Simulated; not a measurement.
# Offsets and T(E) for SnS2/ZnCl2, part 2 of 4

Wanted: offsets, T(E) and decay with thickness for SnS2/ZnCl2. The lead is SnS2 1T layers and the layer set into it ZnCl2 1T layers, on a common net of side 3.68 Å (+0.0 % and +2.2 % against typed lattice constants near PBE's). Layer spacings come from each crystal relaxed along the normal on that net, and the joins take the mean spacing. The first steps treat the bulk crystals alone.

PBE+D3(BJ) DFT, plane waves, PAW files (the session's first sound run).

So far. Step 3 (Band edges, strain 0, crystal SnS2 1T layers): The searched edges give 1.19 eV, under the 1.29 eV of the mesh, which misses an edge.

## Step 4: Relaxing along the normal, strain 0.0222, crystal ZnCl2 1T layers

This step: PBE+D3(BJ) DFT, plane waves, PAW files.

System of this step: ZnCl2. Symmetry: P-3m1, No. 164, trigonal system. Conventional cell: a = 3.680 Å, b = 3.680 Å, c = 5.900 Å, α = 90.00°, β = 90.00°, γ = 120.00°. Cl has 3 Zn at 2.52 Å nearest. Nearest to Zn lie 6 Cl at 2.52 Å. Farther neighbours and most contacts between anions are not listed.

The crystal is held to the common net and relaxed along the normal.

Input file input.yaml:

```yaml
crystal:
  lattice:
    - [3.68, 0.0, 0.0]
    - [-1.84, 3.1869734859, 0.0]
    - [0.0, 0.0, 5.9]
  atoms:
    - { symbol: Cl, position: [0.3333333333, 0.6666666667, 0.0] }
    - { symbol: Zn, position: [0.0, 0.0, 0.2288135593] }
    - { symbol: Cl, position: [0.6666666667, 0.3333333333, 0.4576271186] }
kpoints:
  mp_grid: { grid: [8, 8, 4] }
scf:
  occupations: { method: fixed }
  max_iter: 120
hamiltonian:
  xc: pbe
  dispersion: d3bj
output: {}
relax:
  f_tol: 0.01
  max_steps: 40
  cell: { fix: [a, b, angles] }
```

Command:

```sh
dft run input.yaml --threads 4 --pin off --max-ram 10240MiB --backend cpu --events-out ev --progress --plain --runs-dir out
```

Numbers of over 12 decimals in the logs are rounded to 6 here.

Log:

```text
[...]
Crystal: 3 atoms, lattice volume = 69.196 Å³
Basis set: ecut = 420 eV, 1387 PW (Γ), exchange–correlation on 50×50×80 points (8 copies of the dense FFT grid, shifted against one another)
Bands: 17, of which v1, the nominal top of the filled ones, is band 13 counted from 1 (12 counted from 0)
Symmetry: 12 space group operations
[...]
k-points: 35 of 256
[...]
SCF iter   1: F=—  HF=-5481.904765 eV  |F-HF|=—  |Δ(HF+E_count)|=         —  Δρ=1.02e-3  dr2=8.88e-4  ethr=1.77e-3  ⟨swp⟩=4.9  Hψ=2881  notcnv=0  defer=67
[...]
SCF iter   7: F=-5481.904383 eV  HF=-5481.904383 eV  |F-HF|=5.77e-9  |Δ(HF+E_count)|=   3.11e-8  Δρ=1.66e-6  dr2=2.84e-9  ethr=3.85e-10  ⟨swp⟩=4.0  Hψ=2097  notcnv=0
SCF 1 converged in 7 iterations: F = -5481.904383 eV  dr2 = 2.84e-9
[...]
relax step   1: F+E_penalty+E_count = -5481.90438274 eV  Δ(F+E_penalty+E_count) = +0.000e0 eV  max|allowed force component| = 1.537e-1 eV/Å  Δτ_max = 0.0000 Å  P = -2.877 GPa  Ω = 69.196 Å³  fix = [a, b, alpha, beta, gamma]  reactions: a -3.618, b -3.618 GPa  (7 SCF iters, dr2 threshold 1.00e-7 eV, accepted)
Crystal: 3 atoms, lattice volume = 68.411 Å³
Basis set: ecut = 420 eV, 1363 PW (Γ), exchange–correlation on 50×50×80 points (8 copies of the dense FFT grid, shifted against one another)
[...]
SCF iter   5: F=-5481.910124 eV  HF=-5481.910124 eV  |F-HF|=1.32e-7  |Δ(HF+E_count)|=   2.07e-6  Δρ=9.42e-6  dr2=7.22e-8  ethr=1.15e-9  ⟨swp⟩=3.1  Hψ=2554  notcnv=0
SCF 2 converged in 5 iterations: F = -5481.910124 eV  dr2 = 7.22e-8
relax step   2: F+E_penalty+E_count = -5481.91012423 eV  Δ(F+E_penalty+E_count) = -5.741e-3 eV  max|allowed force component| = 2.280e-2 eV/Å  Δτ_max = 0.0109 Å  P = -2.138 GPa  Ω = 68.411 Å³  energy of the carried Pulay correction = +2.131e-4 eV  fix = [a, b, alpha, beta, gamma]  reactions: a -3.072, b -3.072 GPa  (5 SCF iters, dr2 threshold 3.00e-7 eV, accepted)
Crystal: 3 atoms, lattice volume = 67.476 Å³
Basis set: ecut = 420 eV, 1339 PW (Γ), exchange–correlation on 50×50×80 points (8 copies of the dense FFT grid, shifted against one another)
[...]
SCF iter   6: F=-5481.912083 eV  HF=-5481.912083 eV  |F-HF|=5.33e-8  |Δ(HF+E_count)|=   4.39e-7  Δρ=6.23e-6  dr2=2.82e-8  ethr=7.09e-10  ⟨swp⟩=4.9  Hψ=2161  notcnv=0
SCF 3 converged in 6 iterations: F = -5481.912083 eV  dr2 = 2.82e-8
relax step   3: F+E_penalty+E_count = -5481.91208284 eV  Δ(F+E_penalty+E_count) = -1.959e-3 eV  max|allowed force component| = 2.120e-2 eV/Å  Δτ_max = 0.0163 Å  P = -2.047 GPa  Ω = 67.476 Å³  energy of the carried Pulay correction = +4.704e-4 eV  fix = [a, b, alpha, beta, gamma]  reactions: a -3.039, b -3.039 GPa  (6 SCF iters, dr2 threshold 1.84e-7 eV, accepted)
[...]
relax step   4: F+E_penalty+E_count = -5481.91267428 eV  Δ(F+E_penalty+E_count) = -5.914e-4 eV  max|allowed force component| = 4.583e-4 eV/Å  Δτ_max = 0.0155 Å  P = -2.023 GPa  Ω = 66.732 Å³  energy of the carried Pulay correction = +6.775e-4 eV  fix = [a, b, alpha, beta, gamma]  reactions: a -3.057, b -3.057 GPa  (6 SCF iters, dr2 threshold 2.81e-8 eV, accepted)
[...]
relax step   5: F+E_penalty+E_count = -5481.91265139 eV  Δ(F+E_penalty+E_count) = +2.289e-5 eV  max|allowed force component| = 1.416e-4 eV/Å  Δτ_max = 0.0024 Å  P = -2.046 GPa  Ω = 66.874 Å³  energy of the carried Pulay correction = +6.379e-4 eV  fix = [a, b, alpha, beta, gamma]  reactions: a -3.068, b -3.068 GPa  (8 SCF iters, accepted)
[...]
SCF iter   6: F=-5481.912082 eV  HF=-5481.912082 eV  |F-HF|=1.18e-11  |Δ(HF+E_count)|=  1.16e-10  Δρ=1.14e-7  dr2=3.26e-12  ethr=1.00e-12  ⟨swp⟩=6.0  Hψ=2801  notcnv=0
SCF 6 converged in 6 iterations: F = -5481.912082 eV  dr2 = 3.26e-12
relax step   6: F+E_penalty+E_count = -5481.91208240 eV  Δ(F+E_penalty+E_count) = +5.690e-4 eV  max|allowed force component| = 2.585e-4 eV/Å  Δτ_max = 0.0000 Å  P = -2.047 GPa  Ω = 66.874 Å³  fix = [a, b, alpha, beta, gamma]  reactions: a -3.067, b -3.067 GPa  stress off target by 7.37e-3 GPa on what of the cell is left free  SCF on the basis re-selected at this cell (its energy is not comparable with the rows above)  (6 SCF iters)
[...]
SCF converged after 6 iterations
Free energy (F): -5481.912082 eV
[...]
Internal energy: -5481.912082 eV  (E = F + TS)
E sigma→0 (E₀):  -5481.912082 eV
Fermi energy:    2.629106 eV
[...]
--- Forces (eV/Å), atoms counted from 1 ---
  atom   1  Cl     0.00000000     0.00000000    -0.00025845
  atom   2  Zn    -0.00000000     0.00000000     0.00000000
  atom   3  Cl     0.00000000     0.00000000     0.00025845
  max |Σ_I F_I| component: 2.63e-31 eV/Å
--- Stress (GPa, compression-positive) ---
       -3.067488      -0.000000      -0.000000
       -0.000000      -3.067488       0.000000
        0.000000       0.000000      -0.007370
  P = ⅓ Tr σ = -2.0474 GPa (-20.474 kbar)
--- Relaxed structure (5 steps of the walk, 5 accepted, 1 SCFs on fresh bases) ---
[...]
cell:  # Å, volume = 66.8740 Å³
    - [3.680000, 0, 0]
    - [-1.840000, 3.186973, 0]
    - [0, 0, 5.702048]
  atoms:
    - { symbol: Cl, position: [0.333333, 0.666667, -0.00313007] }
    - { symbol: Zn, position: [0, 0, 0.228814] }
    - { symbol: Cl, position: [0.666667, 0.333333, 0.460757] }
```

Wall time 3.8 s (4 threads of Intel Xeon Platinum 8259CL at 2.50GHz (Skylake/Cascade Lake), shared host); peak memory 0.45 GiB; 13 s of CPU time.

Step by step:

```csv
step,energy less that of the first step (eV),largest force component (eV/Å),pressure (GPa),volume (Å³)
1,0.0000,0.1537,-2.88,69.20
2,-0.0057,0.0228,-2.14,68.41
3,-0.0077,0.0212,-2.05,67.48
4,-0.0083,0.0005,-2.02,66.73
5,-0.0083,0.0001,-2.05,66.87
6*,-0.0077,0.0003,-2.05,66.87
```

Relaxation steps marked * repeat the geometry before them on a plane-wave basis chosen anew for their cell, so energy and pressure can jump there.

The run keeps the 12 symmetry operations that it works with, so distortions that break them were not tested.

| conventional cell, symmetrised | before | after | change |
| --- | --- | --- | --- |
| a (Å) | 3.680 | 3.680 | -0.0 % |
| b (Å) | 3.680 | 3.680 | -0.0 % |
| c (Å) | 5.900 | 5.702 | -3.4 % |
| volume (Å³/atom) | 23.07 | 22.29 | -3.4 % |

The atoms that moved most (Å, as changes of fractional coordinates times the final cell):

| atom | dx | dy | dz | length |
| --- | --- | --- | --- | --- |
| Cl1 | 0.000 | 0.000 | -0.018 | 0.018 |
| Cl3 | 0.000 | 0.000 | 0.018 | 0.018 |

The relaxed structure:

```xyz
3
Lattice="3.6800 0.0000 0.0000 -1.8400 3.1870 0.0000 0.0000 0.0000 5.7020" Properties=species:S:1:pos:R:3 pbc="T T T"
Cl    0.0000    2.1246   -0.0178
Zn    0.0000    0.0000    1.3047
Cl    1.8400    1.0623    2.6273
```

Numbers from this step:

```yaml
free_energy: -5481.9121 eV
fermi_energy: 2.629 eV
pressure: -2.047 GPa
```

The relaxation ends with a largest force component of 2.6e-4 eV/Å.

## Step 5: Band edges, strain 0.0222, crystal ZnCl2 1T layers

This step: PBE DFT, plane waves, PAW files.

The band edges of the next crystal.

Input file input.yaml:

```yaml
crystal:
  lattice:
    - [3.68, 0.0, 0.0]
    - [-1.84, 3.1869734859, 0.0]
    - [0.0, 0.0, 5.7020480193]
  atoms:
    - { symbol: Cl, position: [0.3333333333, 0.6666666667, -0.0031300718] }
    - { symbol: Zn, position: [0.0, 0.0, 0.2288135593] }
    - { symbol: Cl, position: [0.6666666667, 0.3333333333, 0.4607571904] }
kpoints:
  mp_grid: { grid: [8, 8, 4] }
  band_path: { path: [VBM, CBM], npoints: 24 }
scf:
  occupations: { method: fixed }
  max_iter: 120
hamiltonian:
  xc: pbe
output:
  eigenvalues: true
checkpoint:
  write: ZnCl2.run
  compress: false
  write_wavefunctions: false
```

Log:

```text
[...]
Crystal: 3 atoms, lattice volume = 66.874 Å³
Basis set: ecut = 420 eV, 1339 PW (Γ)
Bands: 17, of which v1, the nominal top of the filled ones, is band 13 counted from 1 (12 counted from 0)
Symmetry: 12 space group operations
[...]
k-points: 35 of 256
[...]
SCF iter   1: F=—  HF=-5481.238992 eV  |F-HF|=—  |Δ(HF+E_count)|=         —  Δρ=1.09e-3  dr2=5.98e-4  ethr=1.77e-3  ⟨swp⟩=4.9  Hψ=2864  notcnv=0  defer=67
[...]
SCF iter   8: F=-5481.238702 eV  HF=-5481.238702 eV  |F-HF|=6.63e-9  |Δ(HF+E_count)|=   3.77e-8  Δρ=3.32e-6  dr2=9.51e-9  ethr=3.85e-10  ⟨swp⟩=5.8  Hψ=2182  notcnv=0
SCF 1 converged in 8 iterations: F = -5481.238702 eV  dr2 = 9.51e-9
[...]
SCF converged after 8 iterations
Free energy (F): -5481.238702 eV
[...]
Internal energy: -5481.238702 eV  (E = F + TS)
E sigma→0 (E₀):  -5481.238702 eV
Fermi energy:    2.629181 eV
[...]
--- Band table (eV; the first three rows and the last of 35) ---
  k-point 0: bands = [... 9 lower, 2.0732, 2.3724, 2.3724, 2.6292, 6.4864, 8.9556, 11.5429, 11.5429]
  k-point 1: bands = [... 9 lower, 2.0296, 2.0755, 2.4220, 2.4220, 6.9666, 8.9782, 11.4424, 11.4424]
  k-point 2: bands = [... 9 lower, 1.9949, 1.9949, 2.4626, 2.4626, 7.4355, 8.9679, 11.3510, 11.3510]
  k-point 34: bands = [... 9 lower, 0.0967, 0.6957, 2.4594, 2.5404, 8.0083, 11.0682, 11.3699, 12.2884]
```

The job ended after 1.9 s (4 threads; peak memory 0.41 GiB; 6.3 s of CPU time).

Numbers from this step:

| Quantity | Value |
| --- | --- |
| free energy | -5481.2387 eV |
| gap on the k-mesh | 3.857 eV |
| gap on path | 3.857 eV, by band count; negative where bands overlap |
| edge places on path | 0, 0 1/A along the path |

Levels at VBM (eV): -5.05, -5.05, -5.00, -4.63, -4.63, -3.20, -0.56, -0.56, -0.26, -0.26, 0.00, 3.86, 6.33.

The searched edges give 3.86 eV, as on the mesh.

## Step 6: Transmission through the layer, stack SnS2 12 / ZnCl2 3, barrier thickness 5.59 Å

This step: PBE DFT, plane waves, PAW files; ballistic transmission by layer matching, the first crystal as both leads.

System of this step: SnS2 (12) / ZnCl2 (3). The cell holds 15 atoms: 8 S, 4 Sn, 2 Cl and 1 Zn. Cell: a = 3.680 Å, b = 3.680 Å, c = 28.869 Å, α = 90.0°, β = 90.0°, γ = 120.0°. Regions: 0: SnS2, 12 atoms (8 S and 4 Sn); 1: ZnCl2, 3 atoms (2 Cl and 1 Zn). The structure's axis is c.

The layer is set into the first crystal, whose middle serves as both leads. T(E) is solved over a window about the lead's gap, at the wavevectors (0, 0) and (0, 0.4479).

Input file input.yaml:

```yaml
crystal:
  lattice:
    - [3.68, 0.0, 0.0]
    - [-1.84, 3.1869734859, 0.0]
    - [0.0, 0.0, 28.8694732213]
  atoms:
    - { symbol: S, position: [0.3333333333, 0.6666666667, 0.0] }
    - { symbol: Sn, position: [0.0, 0.0, 0.0510750484] }
    - { symbol: S, position: [0.6666666667, 0.3333333333, 0.1021500967] }
    - { symbol: S, position: [0.3333333333, 0.6666666667, 0.2006221678] }
    - { symbol: Sn, position: [0.0, 0.0, 0.2516972161] }
    - { symbol: S, position: [0.6666666667, 0.3333333333, 0.3027722645] }
    - { symbol: S, position: [0.3333333333, 0.6666666667, 0.4012443356] }
    - { symbol: Sn, position: [0.0, 0.0, 0.4523193839] }
    - { symbol: S, position: [0.6666666667, 0.3333333333, 0.5033944323] }
    - { symbol: S, position: [0.3333333333, 0.6666666667, 0.6018665034] }
    - { symbol: Sn, position: [0.0, 0.0, 0.6529415517] }
    - { symbol: S, position: [0.6666666667, 0.3333333333, 0.7040166001] }
    - { symbol: Cl, position: [0.3333333333, 0.6666666667, 0.8061968052] }
    - { symbol: Zn, position: [0.0, 0.0, 0.8520083] }
    - { symbol: Cl, position: [0.6666666667, 0.3333333333, 0.8978197948] }
kpoints:
  mp_grid: { grid: [8, 8, 1] }
scf:
  occupations: { method: fermi_dirac, width: 0.02585 }
  max_iter: 120
hamiltonian:
  xc: pbe
output:
  eigenvalues: true
  transmission:
    leads: [[4, 7]]
    kpoints: [[0.0, 0.0], [0.0, 0.4479]]
    e_range: [-2.1, 2.6]
    de: 0.06
  write_potential: true
  write_density: true
  volumetric_format: npy
```

Log:

```text
[...]
Crystal: 15 atoms, lattice volume = 338.583 Å³
Basis set: ecut = 420 eV, 6589 PW (Γ)
Bands: 80, of which v1, the nominal top of the filled ones, is band 65 counted from 1 (64 counted from 0)
Symmetry: 12 space group operations
[...]
k-points: 10 of 64
[...]
SCF iter   1: F=—  HF=-36798.897790 eV  |F-HF|=—  |Δ(HF+E_count)|=         —  Δρ=1.22e-3  dr2=1.52e-2  ethr=1.77e-3  ⟨swp⟩=6.7  Hψ=3344  notcnv=0  defer=11
[...]
SCF iter   9: F=-36798.894081 eV  HF=-36798.894081 eV  |F-HF|=7.13e-8  |Δ(HF+E_count)|=   6.40e-9  Δρ=3.97e-6  dr2=4.49e-8  ethr=7.69e-11  ⟨swp⟩=9.9  Hψ=2855  notcnv=0
SCF 1 converged in 9 iterations: F = -36798.894081 eV  dr2 = 4.49e-8
[...]
transmission: 8 of 76 steps passed
transmission: 16 of 76 steps passed
[...]
transmission: 76 of 76 steps passed
SCF converged after 9 iterations
Free energy (F): -36798.894081 eV
[...]
Internal energy: -36798.894081 eV  (E = F + TS)
E sigma→0 (E₀):  -36798.894081 eV
Fermi energy:    6.745081 eV
[...]
--- Band table (eV; the first three rows and the last of 10) ---
  k-point 0: bands = [... 61 lower, 5.7304, 5.7643, 5.7643, 5.9904, 7.8717, 8.2955, 8.5388, 8.9259, ... 11 higher]
  k-point 1: bands = [... 61 lower, 5.7667, 5.8345, 5.8829, 6.0262, 8.6065, 8.6889, 8.8120, 8.8968, ... 11 higher]
  k-point 2: bands = [... 61 lower, 5.6882, 5.7914, 5.8643, 5.9012, 8.1232, 8.2874, 8.5059, 8.6545, ... 11 higher]
  k-point 9: bands = [... 61 lower, 5.3360, 5.4560, 5.6221, 5.7233, 8.0660, 8.3002, 8.5491, 8.7825, ... 11 higher]
--- Transmission ---
  basis      : 109 plane waves across, 38 finite elements along
  points     : 2, as listed
  energies   : 79 from -2.100000 to 2.580000 eV about the Fermi level, 0.060000 eV apart; the leads are filled to 0.000000 eV, and channels, transmission and decay are at -0.000000 eV
  crystal 0  : S2Sn1, at the sites [4, 7], period 5.7919 Å, over 23.17 Å; its Hamiltonian steps by up to 40.3 meV: too much for a lead, lay more layers or, if its atoms are ordered, name the step of that order
    offset         : up to 0.0000 Å between an atom of the period and one for which it stands
    channels       : 0.000000e0 a spin
    conductance    : none, the energies end too early or step too widely for 300 K: set another output.transmission.e_range or a lower de, or, where they end at an eighth of basis.ecutwfc, a higher one
    slowest decay  : 0.1274 /Å at (0.0000, 0.0000)
  junction   : crystal 0 to crystal 0, 10.16 to 33.24 Å
    transmission   : 0.000000e0 a spin
[...]
```

Run time: 9.8 s. Hardware: 4 threads; peak memory 1.1 GiB; 37 s of CPU time.

This step gave:

| Quantity | Value |
| --- | --- |
| free energy | -36798.8941 eV |
| Fermi energy | 6.745 eV |
| potential step in the lower lead | 40.3 meV |
| slowest decay in the lead, at its filling level | 0.1274 Å⁻¹ |

One spin. The transmission, mean over the listed wavevectors by energy, zero at the Fermi level:

energy (eV), transmission, mean over the listed wavevectors and a bar:
```
   -1.980      0.138 #################
   -1.800      0.133 ################
   -1.620      0.125 ###############
   -1.440      0.248 ##############################
   -1.380      0.203 #########################
   -1.200      0.095 ###########
   -1.020      0.075 #########
   -0.780      0.040 #####
   -0.600      0.004 
   -0.420      0.000 
   -0.180      0.000 
    0.000      0.000 
    0.180      0.000 
    0.420      0.000 
    0.600      0.000 
    0.780      0.085 ##########
    1.020      0.000 
    1.200      0.116 ##############
    1.380      0.142 #################
    1.560      0.147 ##################
    1.620      0.146 ##################
    1.800      0.139 #################
    1.980      0.121 ###############
    2.220      0.046 ######
    2.400      0.000
```

Lower lead, k parallel (0, 0); values up to 1.5 1/Å, a degenerate pair printed once or twice; energies at which all values exceed this have no row. The Im kz of the slowest decaying states by energy, zero at the Fermi level:

| energy (eV) | decay 1 (Å⁻¹) | decay 2 (Å⁻¹) | decay 3 (Å⁻¹) | decay 4 (Å⁻¹) |
| --- | --- | --- | --- | --- |
| -1.9800 | 0.930 | 1.23 | - | - |
| -1.7400 | 0.609 | 1.06 | 1.20 | - |
| -1.5000 | 0.158 | 1.09 | 1.18 | - |
| -1.2600 | 0.173 | 1.11 | 1.15 | - |
| -1.0200 | 1.12 | 1.12 | - | - |
| -0.7800 | 0.360 | 1.09 | 1.12 | - |
| -0.4800 | 0.0641 | 0.509 | 1.06 | 1.12 |
| -0.2400 | 0.107 | 0.572 | 1.03 | 1.11 |
| 0.0000 | 0.127 | 0.612 | 0.997 | 1.11 |
| 0.2400 | 0.135 | 0.639 | 0.965 | 1.10 |
| 0.4800 | 0.130 | 0.656 | 0.931 | 1.09 |
| 0.7200 | 0.111 | 0.667 | 0.896 | 1.08 |
| 1.0200 | 0.0321 | 0.672 | 0.849 | 1.06 |
| 1.2600 | 0.671 | 0.808 | 1.05 | 1.31 |
| 1.5000 | 0.667 | 0.763 | 1.04 | 1.28 |
| 1.7400 | 0.658 | 0.714 | 1.02 | 1.24 |
| 1.9800 | 0.646 | 0.658 | 1.01 | 1.21 |
| 2.2200 | 0.591 | 0.631 | 0.994 | 1.17 |
| 2.5200 | 0.173 | 0.475 | 0.607 | 0.973 |

Lower lead, k parallel (0, 0). The Re kz of states that move upwards by energy, zero at the Fermi level:

```csv
energy (eV),channel 1 (Å⁻¹),channel 2 (Å⁻¹),channel 3 (Å⁻¹)
-2.10,-0.356,-,-
-1.98,-0.332,-,-
-1.86,-0.309,-,-
-1.74,-0.286,-,-
-1.62,-0.264,-,-
-1.44,-0.267,-0.267,-0.231
-1.32,-0.208,-,-
-1.20,-0.186,-,-
-1.08,-0.162,0.195,0.195
-0.96,-0.137,-,-
-0.84,-0.110,-,-
-0.72,-0.0774,-,-
-0.60,-0.0246,-,-
-0.48,-,-,-
-0.30,-,-,-
-0.18,-,-,-
-0.06,-,-,-
0.00,-,-,-
0.06,-,-,-
0.18,-,-,-
0.30,-,-,-
0.42,-,-,-
0.54,-,-,-
0.66,-,-,-
0.78,-,-,-
0.96,-,-,-
1.08,0.0459,-,-
1.20,0.0969,-,-
1.32,0.135,-,-
1.44,0.169,-,-
1.56,0.203,-,-
1.68,0.238,-,-
1.80,0.274,-,-
1.92,0.314,-,-
2.10,0.384,-,-
2.22,0.454,-,-
2.34,-,-,-
2.46,-,-,-
2.58,-,-,-
```

Lower lead, k parallel (0, 0.4479); values up to 1.5 1/Å, a degenerate pair printed once or twice; energies at which all values exceed this have no row. Table of Im kz of the slowest decaying states by energy, zero at the Fermi level:

```csv
energy (eV),decay 1 (Å⁻¹),decay 2 (Å⁻¹),decay 3 (Å⁻¹),decay 4 (Å⁻¹)
-1.980,0.124,0.174,0.310,1.07
-1.800,0.103,0.122,0.276,1.06
-1.620,0.0940,0.220,1.04,-
-1.380,0.109,1.01,-,-
-1.200,0.0361,0.163,0.989,-
-1.020,0.130,0.190,0.968,-
-0.780,0.178,0.210,0.228,0.941
-0.600,0.199,0.216,0.297,0.920
-0.420,0.212,0.218,0.343,0.899
-0.180,0.212,0.220,0.388,0.870
0.000,0.201,0.220,0.413,0.849
0.180,0.182,0.214,0.432,0.826
0.420,0.136,0.195,0.453,0.796
0.600,0.0394,0.166,0.465,0.773
0.780,0.0885,0.474,0.748,-
1.020,0.153,0.483,0.715,-
1.200,0.155,0.189,0.488,0.689
1.380,0.211,0.211,0.491,0.661
1.620,0.229,0.259,0.493,0.622
1.800,0.237,0.285,0.493,0.591
1.980,0.243,0.308,0.491,0.556
2.220,0.247,0.336,0.487,0.504
2.400,0.247,0.355,0.461,0.482
```

At the listed wavevectors the lead's channels close after -0.60 eV and open again at +0.66 eV (grid energies). At +0.86 eV, 0.2 eV over the upper of these grid energies, the mean transmission is 0.020, and at -0.80 eV it is 0.043. In the worse lead the potential repeats within 40 meV, which the program flags as too much for a lead, so the lead is short or a field runs through it.

(Continued in part 3 of 4.)

[Logs are printed without paths, hosts, clocks, repeated set-up lines and the standing remarks that a program may print on its own settings, such as how far it seeks lower states.]

[Hosts, paths, dates, database ids (printed as entryN), source tags and the programs' standing remarks are cut or masked in the printed files.]
